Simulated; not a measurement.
# What other settings do to the phonons of LaScN2 (built on the sites of a database entry of LaN), part 2 of 2

Wanted: the effect of changed and faulty phonon settings on LaScN2 (built on the sites of a database entry of LaN).

DFT PBEsol, scalar-relativistic, plane waves, PAW.

So far. Step 2 (Modes at Γ): Before it was imposed, the acoustic sum rule was missed by 1.6e-4 eV/Å² and the charge sum rule by 0.0011 e. Small misses are needed for a sound result but don't prove that mesh and cutoff are converged. The lowest optical mode is real, 120 cm⁻¹.

The structure was built from a prototype and need not be the compound's stable phase.

### 3. Test: spin polarisation on

The change under test: spin polarisation on. A non-magnetic cell should fall back to the same result. Against the base run the input also has no field response and Gaussian smearing of 0.05 eV.

File input.yaml:

```yaml
crystal:
  lattice:
    - [4.1809700627, 0.0, 0.0]
    - [0.0, 4.1809700627, 0.0]
    - [0.0, 0.0, 3.5154335682]
  atoms:
    - { symbol: La, position: [0.5, 0.0, 0.2934449489], spin: 1.0 }
    - { symbol: Sc, position: [0.0, 0.5, 0.808904693] }
    - { symbol: "N", position: [0.5, 0.5, -0.051174821] }
    - { symbol: "N", position: [0.0, 0.0, -0.051174821] }
kpoints:
  mp_grid: { grid: [12, 12, 12] }
hamiltonian:
  xc: pbesol
scf:
  occupations: { method: gaussian, width: 0.05 }
output:
  eigenvalues: true
  populations: true
magnetization:
  spin_polarized: true
phonons:
  method: dfpt
```

Started as:

```
dft run input.yaml --threads 4 --pin off --max-ram 14336MiB --backend cpu --events-out ev --progress --plain --runs-dir out
```

Numbers of over 12 decimals in the logs are rounded to 6 here.

The log of the run:

```text
La: projections on atomic orbitals take those of the free atom [Kr 4d10] 4f0 5s2 5p6 5d1 6s2, of charge +0.00 (hamiltonian.pseudopotentials.projection_atoms); the dataset's partial waves leave at most 1.9e-5 of an orbital's norm unspanned inside its sphere
zone centre: on kpoints.mp_grid the ground state, and the responses unless they are solved on pairs of k-points, stand on 343 of the mesh's 1728 k-points, reduced under 4 symmetry operations, with k and −k counted as one. Each operation leaves every solved displacement unchanged or reverses it
[...]
Crystal: 4 atoms, lattice volume = 61.452 Å³
Basis set: ecut = 420 eV, 1203 PW (Γ), exchange–correlation on 60×60×48 points (8 copies of the dense FFT grid, shifted against one another)
Bands: 21, of which v1, the nominal top of the filled ones, is band 16 counted from 1 (15 counted from 0)
Symmetry: 8 space group operations
[...]
k-points: 196 of 1728 (time reversal used)
[...]
Starting moments: Σ|m| = 1 μB on 1 of 4 sites
[...]
SCF 1 converged in 12 iterations: F = -9034.900793 eV  dr2 = 5.79e-12
[...]
Bands: 20, of which v1, the nominal top of the filled ones, is band 16 counted from 1 (15 counted from 0)
k-points: 343 of 1728 (irreducible under 4 space group operations, time reversal used)
[...]
Stability of the state it starts from, as read at its close in the collinear treatment: not read negative (Ritz values of 1 − χ₀K, real part plus size of imaginary part, from 0.58 to 0.88, by its mixing steps under the symmetry group of the SCF that read it); its run was given moments
iter 1 solved again at ethr=6.28e-8 eV; its pass at ethr=3.10e-3 eV (dr2=2.01e-5 eV) is discarded
SCF iter   1: F=—  HF=-9034.900792 eV  |F-HF|=—  |Δ(HF+E_count)|=         —  Δρ=1.53e-7 (↑1.53e-7 ↓1.53e-7)  dr2=1.88e-11  dr2_m=0.00e0  M=0.000 μB ∫|m|=0.000 μB  β_m=0.30  ethr=6.28e-8  ⟨swp⟩=3.2  Hψ=52011  notcnv=0
eigensolver tolerance schedule: the retry pair's looser diagonalisation over-reported the residual by 1069459.96 of it (diagonalisation noise at an unbounded share of the residual, at the tolerance the schedule requests for it); recorded, not acted on — ethr = c·dr2/N_el stays at c = 1.0e-1
[...]
spin=Collinear: Resta preconditioning applied to the charge; magnetization (m = ρ↑ − ρ↓) channel mixes plain (no charge-response kernel on spin).
SCF iter   2: F=—  HF=-9034.900793 eV  |F-HF|=—  |Δ(HF+E_count)|=   3.10e-7  Δρ=5.33e-8 (↑5.33e-8 ↓5.33e-8)  dr2=4.09e-12  dr2_m=0.00e0  M=0.000 μB ∫|m|=0.000 μB  β_m=0.28  ethr=1.00e-12  ⟨swp⟩=7.0  Hψ=50430  notcnv=0
SCF iter   3: F=-9034.900793 eV  HF=-9034.900793 eV  |F-HF|=1.82e-12  |Δ(HF+E_count)|=  5.46e-12  Δρ=4.15e-8 (↑4.15e-8 ↓4.15e-8)  dr2=2.33e-12  dr2_m=0.00e0  M=0.000 μB ∫|m|=0.000 μB  ethr=1.00e-12  ⟨swp⟩=3.0  Hψ=23513  notcnv=0
SCF 2 converged in 3 iterations: F = -9034.900793 eV  dr2 = 2.33e-12
[...]
SCF converged after 3 iterations
Magnetization: 0.0000 μB (16.0000 up, 16.0000 down)
Absolute magnetization: 0.0000 μB (∫|ρ↑−ρ↓|)
[...]
Per-site moments (μB) at R_I (Å): [(0.0, 0.996666), (0.0, 0.885874), (0.0, 0.885874), (0.0, 0.885874)]
Free energy (F): -9034.900793 eV
[...]
Internal energy: -9034.900793 eV  (E = F + TS)
E sigma→0 (E₀):  -9034.900793 eV
Fermi energy:    11.835157 eV
[...]
--- Band table (eV; the first three rows and the last of 686) ---
  k-point 0 ↑: bands = [... 12 lower, 9.9264, 10.6943, 11.5914, 11.5914, 12.3133, 13.2717, 14.8131, 14.8131]
  k-point 1 ↑: bands = [... 12 lower, 9.8604, 10.5156, 11.5035, 11.5035, 12.4173, 13.3117, 14.8471, 14.8471]
  k-point 2 ↑: bands = [... 12 lower, 9.6662, 10.0785, 11.3101, 11.3101, 12.7631, 13.4259, 14.9008, 14.9008]
  k-point 342 ↓: bands = [... 12 lower, 10.0165, 10.0165, 10.1241, 11.0897, 12.3997, 14.8840, 14.8840, 15.6591]
[...]
k mesh reduced under 4 symmetry operations, with k and −k counted as one. Each operation leaves every solved displacement unchanged or reverses it
  ASR residual: 1.228e-4 → 0.000e0 eV/Å²; symmetrization residual: 1.511e-6 eV/Å²
  ASR residual per site (eV/Å²): 1.23e-4 2.33e-5 2.86e-5 2.86e-5
[...]
non-analytic LO–TO correction: not included (Born effective charges unavailable; polar crystals: no LO–TO splitting at Γ)
--- Löwdin populations: 4 sites ---
  site symbol       q [e]    m [muB]
     0     La     10.6038     0.0000
     1     Sc     10.0689     0.0000
     2      N      5.6202     0.0000
     3      N      5.6202     0.0000
  spilling = 0.002715 (of n_electrons = 32.000000)
```

Run time: 3.5 min. Hardware: 4 threads of Arm Neoverse V1, shared host; peak memory 2.7 GiB.

This step gave:

| Item | Value |
| --- | --- |
| gap by spin | 0.3477, 0.3477 eV |
| sum-rule residual before enforcement | 1.23e-4 eV/Å² |

Without the LO-TO term. Patterns of degenerate modes are one choice out of their space. The modes at Γ (shares of kinetic energy by element, %):

```
mode  frequency (cm⁻¹)  symmetry  La %  Sc %  N %
   1               0.0  acoustic    66    21   13
   2               0.0  acoustic    66    21   13
   3               0.0  acoustic    66    21   13
   4             119.7        B1     0     0  100
   5             207.6        A1    32    59    9
   6             224.9         E    32    60    8
   7             224.9         E    32    60    8
   8             326.4         E     2    19   79
   9             326.4         E     2    19   79
  10             362.4        A1     2    20   78
  11             491.7         E     0     0  100
  12             491.7         E     0     0  100
```

With spin polarisation on the modes at Γ move by less than 0.1 cm⁻¹.

### 4. Results

| Property | Result |
| --- | --- |
| highest optical mode at the zone centre (no LO-TO term), base | 492 cm⁻¹ |
| lowest optical zone-centre mode, base | 120 cm⁻¹ |
| highest optical mode at the zone centre (no LO-TO term), spin polarisation on | 492 cm⁻¹ |
| lowest optical zone-centre mode, spin polarisation on | 120 cm⁻¹ |

**Reading.** With spin polarisation on the modes at Γ move by less than 0.1 cm⁻¹. With the field response the log warns that the k mesh is coarse for the force constants too, so the frequencies may not be converged. Spin-orbit coupling is left out, which can matter for the heavy elements here. The starting cell was built on a prototype and not taken from a measurement, so the phase need not exist. These are harmonic frequencies at zero temperature: anharmonic shifts, linewidths and thermal expansion are left out.

[Logs are printed without paths, hosts, clocks, repeated set-up lines and the standing remarks that a program may print on its own settings, such as how far it seeks lower states.]

[Hosts, paths, dates, database ids (printed as entryN), source tags and the programs' standing remarks are cut or masked in the printed files.]
